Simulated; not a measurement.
# Polarity and tunnelling in Ru/BeO/Pd, part 6 of 6

Both polarities of the barrier in Ru/BeO/Pd, relaxed and compared. The lower electrode is Ru hcp(0001), the upper one Pd fcc(111); the barrier is BeO wurtzite(0001) (whole bilayers). In the first transport cell, after relaxation, the nearest pair of electrode and barrier is Ru–O at 2.15 Å, along the normal, at the lower face and Pd–Be at 2.39 Å, along the normal, at the upper one. All share a net of side 2.71 Å, which strains the lower electrode by -0.4 %, the upper one by -2.7 % and the barrier by +0.0 %, against typed lattice constants near PBE's. The first steps treat the bulk electrodes alone.

PBE DFT, plane waves, PAW files (the session's first sound run).

So far, transmission at the Fermi level (a spin, zone mean): step 5 (transmission over a wide range of energy, polarity O face on the lower …) 5.5e-5; step 6 (conductance, polarity O face on the lower electrode, gap between the electrodes …) 5.4e-5; step 8 (transmission over a wide range of energy, polarity Be face on the lower …) 2.3e-4; step 9 (conductance on a fine mesh, polarity Be face on the lower electrode, gap …) 2.4e-4.

### 11. The same cell, other settings

This step: PBE DFT, plane waves, PAW files; ballistic transmission by layer matching between semi-infinite leads; changed: basis.ecutwfc = "800 eV", hamiltonian.dispersion = "d3bj".

System of this step: Ru/BeO/Pd. The cell holds 27 atoms: 11 Ru, 4 O, 4 Be and 8 Pd. Its edges and angles: a = 2.710 Å, b = 2.710 Å, c = 63.482 Å, α = 90.0°, β = 90.0°, γ = 120.0°. Regions: left electrode, 11 atoms (11 Ru); barrier, 8 atoms (4 O and 4 Be); right electrode, 8 atoms (8 Pd). Vacuum lies along c.

This run repeats an earlier one, its twin (the spectrum run, 8 atomic planes between the electrodes, O face on the lower electrode), with two settings changed (hamiltonian.dispersion, basis.ecutwfc; files written aside). It is meant to test that a pairwise dispersion term, which adds to the energy and not to the potential, leaves the transmission of fixed atoms as it is and whether the cutoff is converged. Where the input is shown as a difference, that is against the step before, not the twin.

input.yaml

```yaml
crystal:
  lattice:
    - [2.71, 0.0, 0.0]
    - [-1.355, 2.3469288443, 0.0]
    - [0.0, 0.0, 63.4816920735]
  atoms:
    - { symbol: Ru, position: [0.33333333, 0.66666667, 0.1102680123] }
    - { symbol: Ru, position: [0.0, 0.0, 0.1441870464] }
    - { symbol: Ru, position: [0.33333333, 0.66666667, 0.1781060804] }
    - { symbol: Ru, position: [0.0, 0.0, 0.2120251145] }
    - { symbol: Ru, position: [0.33333333, 0.66666667, 0.2459441486] }
    - { symbol: Ru, position: [0.0, 0.0, 0.2798631827] }
    - { symbol: Ru, position: [0.33333333, 0.66666667, 0.3137822168] }
    - { symbol: Ru, position: [0.0, 0.0, 0.3477012509] }
    - { symbol: Ru, position: [0.33333333, 0.66666667, 0.381620285] }
    - { symbol: Ru, position: [0.0, 0.0, 0.4155393191] }
    - { symbol: Ru, position: [0.33333333, 0.66666667, 0.4480039893] }
    - { symbol: O, position: [0.33333333, 0.66666667, 0.4818035845] }
    - { symbol: Be, position: [0.66666667, 0.33333333, 0.4893613695] }
    - { symbol: O, position: [0.66666667, 0.33333333, 0.5161000093] }
    - { symbol: Be, position: [0.33333333, 0.66666667, 0.5242114194] }
    - { symbol: O, position: [0.33333333, 0.66666667, 0.5507952143] }
    - { symbol: Be, position: [0.66666667, 0.33333333, 0.5589032864] }
    - { symbol: O, position: [0.66666667, 0.33333333, 0.5855899629] }
    - { symbol: Be, position: [0.33333333, 0.66666667, 0.5936787186] }
    - { symbol: Pd, position: [0.33333333, 0.66666667, 0.6312945196] }
    - { symbol: Pd, position: [0.66666667, 0.33333333, 0.6687195947] }
    - { symbol: Pd, position: [0.0, 0.0, 0.7055549935] }
    - { symbol: Pd, position: [0.33333333, 0.66666667, 0.7423903924] }
    - { symbol: Pd, position: [0.66666667, 0.33333333, 0.7792257912] }
    - { symbol: Pd, position: [0.0, 0.0, 0.81606119] }
    - { symbol: Pd, position: [0.33333333, 0.66666667, 0.8528965889] }
    - { symbol: Pd, position: [0.66666667, 0.33333333, 0.8897319877] }
kpoints:
  mp_grid: { grid: [12, 12, 1] }
scf:
  occupations: { method: fermi_dirac, width: 0.1 }
  max_iter: 150
hamiltonian:
  xc: pbe
  dispersion: d3bj
output:
  transmission:
    kmesh: [18, 18]
    e_range: [-2.5, 2.5]
    de: 0.1
    leads: [[4, 6], [23, 24]]
  dos: { projected: true, e_range: [-6, 5], de: 0.05 }
  write_potential: true
  write_density: true
  volumetric_format: npy
basis:
  ecutwfc: "800 eV"
```

The run is started by

```console
$ dft run input.yaml --threads 4 --pin off --max-ram 12288MiB --backend cpu --events-out ev --progress --plain --runs-dir out
```

Numbers of over 12 decimals in the logs are rounded to 6 here.

The program printed:

```text
[...]
Crystal: 27 atoms, lattice volume = 403.755 Å³
Basis set: ecut = 800 eV, 20825 PW (Γ)
Bands: 212, of which v1, the nominal top of the filled ones, is band 176 counted from 1 (175 counted from 0)
Symmetry: 6 space group operations
[...]
k-points: 19 of 144 (time reversal used)
[...]
SCF iter   1: F=—  HF=-123112.294976 eV  |F-HF|=—  |Δ(HF+E_count)|=         —  Δρ=4.19e-2  dr2=1.05e3  ethr=1.77e-3  ⟨swp⟩=7.2  Hψ=16389  notcnv=0  defer=81
[...]
SCF iter  12: F=-123111.365779 eV  HF=-123111.365779 eV  |F-HF|=6.01e-8  |Δ(HF+E_count)|=   2.50e-8  Δρ=1.75e-6  dr2=6.19e-8  ethr=2.84e-11  ⟨swp⟩=12.4  Hψ=12814  notcnv=0
SCF 1 converged in 12 iterations: F = -123111.365779 eV  dr2 = 6.19e-8
[...]
transmission: 237 of 2368 steps passed
transmission: 475 of 2368 steps passed
[...]
transmission: 2368 of 2368 steps passed
[...]
SCF converged after 12 iterations
Free energy (F): -123111.365779 eV
[...]
Internal energy: -123110.582163 eV  (E = F + TS)
E sigma→0 (E₀):  -123110.973971 eV
Entropy (-TS):   -0.783616 eV (-29.023 meV/atom)
Fermi energy:    14.705291 eV
[...]
--- Band table (eV; the first three rows and the last of 19) ---
  k-point 0: bands = [... 172 lower, 13.7023, 13.8137, 13.8137, 13.9909, 14.0254, 14.0254, 14.0554, 14.0554, ... 32 higher]
  k-point 1: bands = [... 172 lower, 13.6213, 13.6476, 13.7011, 13.8090, 13.8968, 13.9112, 13.9872, 14.0239, ... 32 higher]
  k-point 2: bands = [... 172 lower, 13.4681, 13.5019, 13.5878, 13.6166, 13.6856, 13.7810, 13.8792, 13.8909, ... 32 higher]
  k-point 18: bands = [... 172 lower, 14.4687, 14.9428, 15.3049, 15.4975, 15.6796, 15.6910, 15.7415, 15.7560, ... 32 higher]
--- Transmission ---
  basis      : 109 plane waves across, 64 finite elements along
  points     : 37, standing for a mesh of 18 x 18
[...]
channels       : 1.413580e0 a spin
[...]
slowest decay  : 0.0889 /Å at (0.2778, 0.1667)
[...]
channels       : 9.197531e-1 a spin
[...]
slowest decay  : 0.0133 /Å at (0.2778, 0.1111)
  junction   : crystal 0 to crystal 1, 17.39 to 47.60 Å
    transmission   : 5.544377e-5 a spin
[...]
```

Run time: 6.9 min. Hardware: 4 threads of Arm Neoverse V2, shared host; peak memory 6.8 GiB.

This step gave:

* free energy: -123111.3658 eV
* Fermi energy: 14.71 eV
* transmission at the Fermi level (a spin, zone mean): 5.54e-5
* channels of the lower lead: 1.414
* channels of the upper lead: 0.9198
* potential step in the lower lead: 48.8 meV
* potential step in the upper lead: 4.5 meV

One spin. Transmission, zone mean against energy, zero at the Fermi level:

energy (eV), transmission, zone mean and a bar:
```
    -2.50    0.00247 ##############################
    -2.30    0.00166 ####################
    -2.00    0.00172 #####################
    -1.80    0.00131 ################
    -1.50    0.00075 #########
    -1.40    0.00220 ###########################
    -1.30    0.00117 ##############
    -1.10    0.00034 ####
    -0.80    0.00015 #
    -0.60    0.00027 ###
    -0.40    0.00015 #
    -0.10    0.00007 
     0.00    0.00006 
     0.10    0.00004 
     0.40    0.00004 
     0.60    0.00005 
     0.80    0.00007 
     1.10    0.00010 #
     1.30    0.00010 #
     1.50    0.00011 #
     1.70    0.00151 ##################
     1.80    0.00017 ##
     2.00    0.00005 
     2.30    0.00007 
     2.50    0.00006
```

One spin. The open channels, zone mean by energy, zero at the Fermi level:

```
energy (eV)  lower lead  upper lead
      -2.50        1.66        1.83
      -2.30        1.58        1.57
      -2.00        1.46        1.86
      -1.80        1.66        1.85
      -1.50        1.73        1.90
      -1.30        1.66        1.88
      -1.10        1.51        1.91
      -0.80        1.58        1.83
      -0.60        1.60        1.74
      -0.40        1.45        1.80
      -0.10        1.38        1.40
       0.00        1.41       0.920
       0.10        1.43       0.883
       0.40        1.40       0.485
       0.60        1.45       0.519
       0.80        1.67       0.537
       1.10        1.83       0.574
       1.30        1.94       0.602
       1.50        1.69       0.657
       1.80        1.11       0.694
       2.00       0.574       0.694
       2.30       0.648       0.713
       2.50       0.630       0.731
```

Transmission over k1 and k2. At 0.0000 eV from the Fermi level; zeros and values more than six decades under the largest are shown at that floor.

log10 of the mean of each cell; the least values stand at a floor. Values, 12 rows by 16 columns:
```
-4.4 -4.4 -4.4 -5.7 -8.2 -8.2 -5.7 -4.5 -4.4 -4.4 -5.2 -6.0 -6.5 -6.5 -6.0 -5.5
-5.0 -4.7 -4.8 -5.5 -5.4 -5.6 -5.6 -5.2 -4.7 -4.8 -5.2 -5.8 -6.8 -8.2 -8.2 -6.1
-5.9 -8.2 -5.6 -4.6 -4.5 -4.7 -4.7 -4.7 -4.4 -4.9 -6.1 -6.4 -6.1 -6.4 -7.4 -6.4
-5.6 -8.2 -5.9 -4.8 -4.9 -4.9 -4.6 -4.5 -4.8 -4.9 -4.9 -5.8 -6.6 -5.7 -5.9 -5.9
-4.5 -4.8 -5.6 -4.8 -4.9 -4.5 -4.2 -3.5 -3.5 -4.4 -4.8 -4.8 -5.1 -5.5 -4.7 -4.6
-4.3 -4.4 -4.5 -4.6 -4.6 -4.7 -4.2 -3.0 -2.4 -3.3 -4.3 -4.8 -4.5 -4.8 -4.3 -4.4
-4.4 -4.4 -4.6 -5.3 -4.8 -4.9 -4.6 -4.3 -3.2 -3.3 -4.2 -4.6 -4.8 -4.8 -5.6 -4.5
-5.1 -5.5 -5.3 -5.7 -6.2 -5.1 -4.8 -4.8 -4.4 -4.3 -4.3 -4.8 -4.8 -5.0 -6.1 -5.9
-5.9 -6.4 -6.9 -6.2 -6.2 -6.8 -5.8 -4.6 -4.7 -4.9 -5.0 -4.9 -4.5 -4.8 -5.9 -8.2
-5.6 -6.4 -8.2 -7.2 -6.3 -5.7 -5.6 -5.3 -4.7 -4.8 -5.0 -4.9 -4.7 -5.0 -5.7 -5.6
-4.6 -5.7 -6.4 -6.8 -6.8 -5.9 -5.0 -4.3 -4.3 -4.8 -6.1 -8.2 -8.2 -5.8 -4.3 -4.3
-4.3 -4.5 -5.1 -5.7 -6.0 -5.6 -5.0 -4.3 -4.4 -4.3 -5.0 -5.8 -6.1 -5.6 -4.7 -4.3
```
Columns: k1 (b1) from -0.5 to 0.444; rows upwards: k2 (b2) from -0.5 to 0.444.

Open channels of the lower lead over k1 and k2. At 0.0000 eV from the Fermi level.

Values, 12 rows by 16 columns, each cell a mean:
```
2.41 3.00 2.33 0.56 0.00 0.00 0.52 2.15 3.00 2.56 1.00 1.00 1.00 1.00 1.00 1.00
1.07 1.67 1.44 0.85 0.67 0.67 0.67 0.96 1.67 1.52 1.00 1.00 1.00 1.00 1.00 1.00
0.89 0.00 0.33 1.44 2.00 2.00 2.00 2.00 1.93 1.11 0.22 0.30 0.85 1.00 1.00 1.00
0.89 0.00 0.33 1.44 2.00 2.00 2.00 2.00 2.00 1.93 1.33 0.37 0.19 0.78 1.00 1.00
1.67 1.37 0.56 1.44 2.00 2.00 2.00 2.30 2.30 2.00 2.00 1.70 0.78 0.78 1.52 1.67
3.00 2.85 1.89 1.44 2.00 2.00 2.00 2.89 2.96 2.52 2.00 2.00 1.81 1.22 2.56 3.00
2.33 2.33 1.89 0.85 1.22 1.89 2.00 2.00 2.67 2.52 2.00 2.00 2.00 1.33 0.74 2.15
1.00 1.00 1.00 0.56 0.19 1.00 1.85 2.00 2.00 2.00 2.00 2.00 2.00 1.33 0.22 0.30
1.00 1.00 1.00 1.00 0.63 0.11 0.52 1.56 2.00 2.00 2.00 2.00 2.00 1.33 0.22 0.00
1.00 1.00 1.00 1.00 1.00 0.78 0.67 0.96 1.33 1.33 1.33 1.33 1.33 1.11 0.74 0.67
1.59 1.00 1.00 1.00 1.00 1.00 1.00 2.78 2.85 1.37 0.22 0.00 0.00 0.67 2.56 3.00
2.93 2.04 1.00 1.00 1.00 1.00 1.00 2.78 3.00 2.56 0.89 0.67 0.67 0.89 1.52 2.85
```
Columns: k1 (b1) from -0.5 to 0.444; rows upwards: k2 (b2) from -0.5 to 0.444.

Open channels of the upper lead over k1 and k2. At 0.0000 eV from the Fermi level.

Values, 12 rows by 16 columns, each cell a mean:
```
1.59 1.07 1.22 0.85 0.67 0.67 0.67 0.96 1.37 1.52 1.00 0.85 0.67 0.67 0.67 0.96
1.00 1.07 1.22 0.85 0.67 0.67 0.67 0.96 1.30 1.00 1.00 0.85 0.30 0.00 0.00 0.89
1.00 0.78 0.33 1.00 1.00 1.00 1.00 1.00 1.00 0.85 0.44 0.81 1.00 0.56 0.07 0.89
1.00 0.78 0.33 1.00 1.00 1.00 1.00 1.00 1.00 1.00 0.89 0.52 0.70 1.00 0.74 0.96
1.30 0.85 0.56 1.00 1.00 1.00 1.00 1.00 1.00 1.00 1.00 1.00 0.63 0.78 1.00 1.30
1.30 1.15 1.44 1.00 1.00 1.00 1.00 1.00 1.00 1.00 1.00 1.00 1.00 1.00 1.52 1.37
1.67 1.52 1.00 0.85 0.85 1.00 1.00 1.00 1.00 1.00 1.00 1.00 1.00 1.00 0.74 0.96
1.00 1.00 1.00 0.85 0.48 0.78 1.00 1.00 1.00 1.00 1.00 1.00 1.00 1.00 0.22 0.89
1.00 0.78 0.22 0.81 1.00 0.56 0.59 0.96 1.00 1.00 1.00 1.00 1.00 1.00 0.22 0.89
1.00 0.78 0.00 0.15 0.70 1.00 0.74 0.96 1.00 1.00 1.00 1.00 1.00 1.00 0.74 0.96
1.30 0.85 0.33 0.33 0.33 0.78 1.00 1.30 1.59 0.85 0.33 0.33 0.33 0.78 1.52 1.07
1.37 1.52 1.00 1.00 1.00 1.00 1.00 1.89 1.07 1.52 1.00 1.00 1.00 1.00 1.00 1.59
```
Columns: k1 (b1) from -0.5 to 0.444; rows upwards: k2 (b2) from -0.5 to 0.444.

Projected DOS an atom over height of the atomic layer and energy from the Fermi level. Layers: Ru Ru Ru Ru Ru Ru Ru Ru Ru Ru Ru O Be O Be O Be O Be Pd Pd Pd Pd Pd Pd Pd Pd; projections on atoms miss part of the total, and the computed bands can run out at the top of the range; a column is the mean of 2 neighbouring layers, the last of those left over.

Ten even steps from '_' (0.00 states/eV) to '@' (2.39 states/eV), each cell a mean:
```
____________________________
____________________________
____________________________
____________________________
..__________________________
..........__________________
--========::________________
**########--________________
++======++::________________
++--------::______..--------
==------::::______::@@%%%%@@
==--------::______--##**##@@
++==++++==::______++%%####@@
%%********==______==******@@
##********==______++%%%%%%@@
**##****##--______==%%%%%%##
--------==::..____--########
++++++++++==::..__--******++
==++++++======--::--%%##%%**
++========++::--::..######..
++********++::::--__......__
::++++++**==::::--__________
```
Columns: height of the atomic layer (Å) from 8.08 to 56.5 (not evenly spaced); rows upwards: energy from the Fermi level (eV) from -6 to 5.

The transmission at the Fermi level, both spins, is 1.1e-4 against 1.1e-4 in the twin: no change within 1 %, at 2.9 times the CPU time.

### 12. Results

* conductance, O face on the lower electrode: 6.6e10 S/m²
* conductance, Be face on the lower electrode: 3.1e11 S/m²

**Reading.** The two polarities differ in conductance by a factor of 4.7, the better conductor being «Be face on the lower electrode», a contrast that the error estimates leave in doubt. The polarity here is that of growth: the two cells are two junctions, and whether a field could switch one into the other isn't tested. The distance between the electrodes differs too: it is 11.64 against 12.00 Å. For band edges and narrow resonances between the energies solved the program's estimate reaches 662 %, so such features can't be ruled out. The program's largest other error estimate on these conductances is 78 %, from the leads' potential steps, in the run that gave 3.1e11 S/m². In 2 of these 2 runs a lead's potential steps by more than 25 meV, which the program flags as too much. No spin-orbit coupling, phonons, disorder or image charges enter; the interfaces are ordered, one cell wide and lattice-matched by strain. Semilocal gaps are too small, which can bring a band edge of the barrier nearer to the Fermi level than it is.

[Logs are printed without paths, hosts, clocks, repeated set-up lines and the standing remarks that a program may print on its own settings, such as how far it seeks lower states.]

[Hosts, paths, dates, database ids (printed as entryN), source tags and the programs' standing remarks are cut or masked in the printed files.]
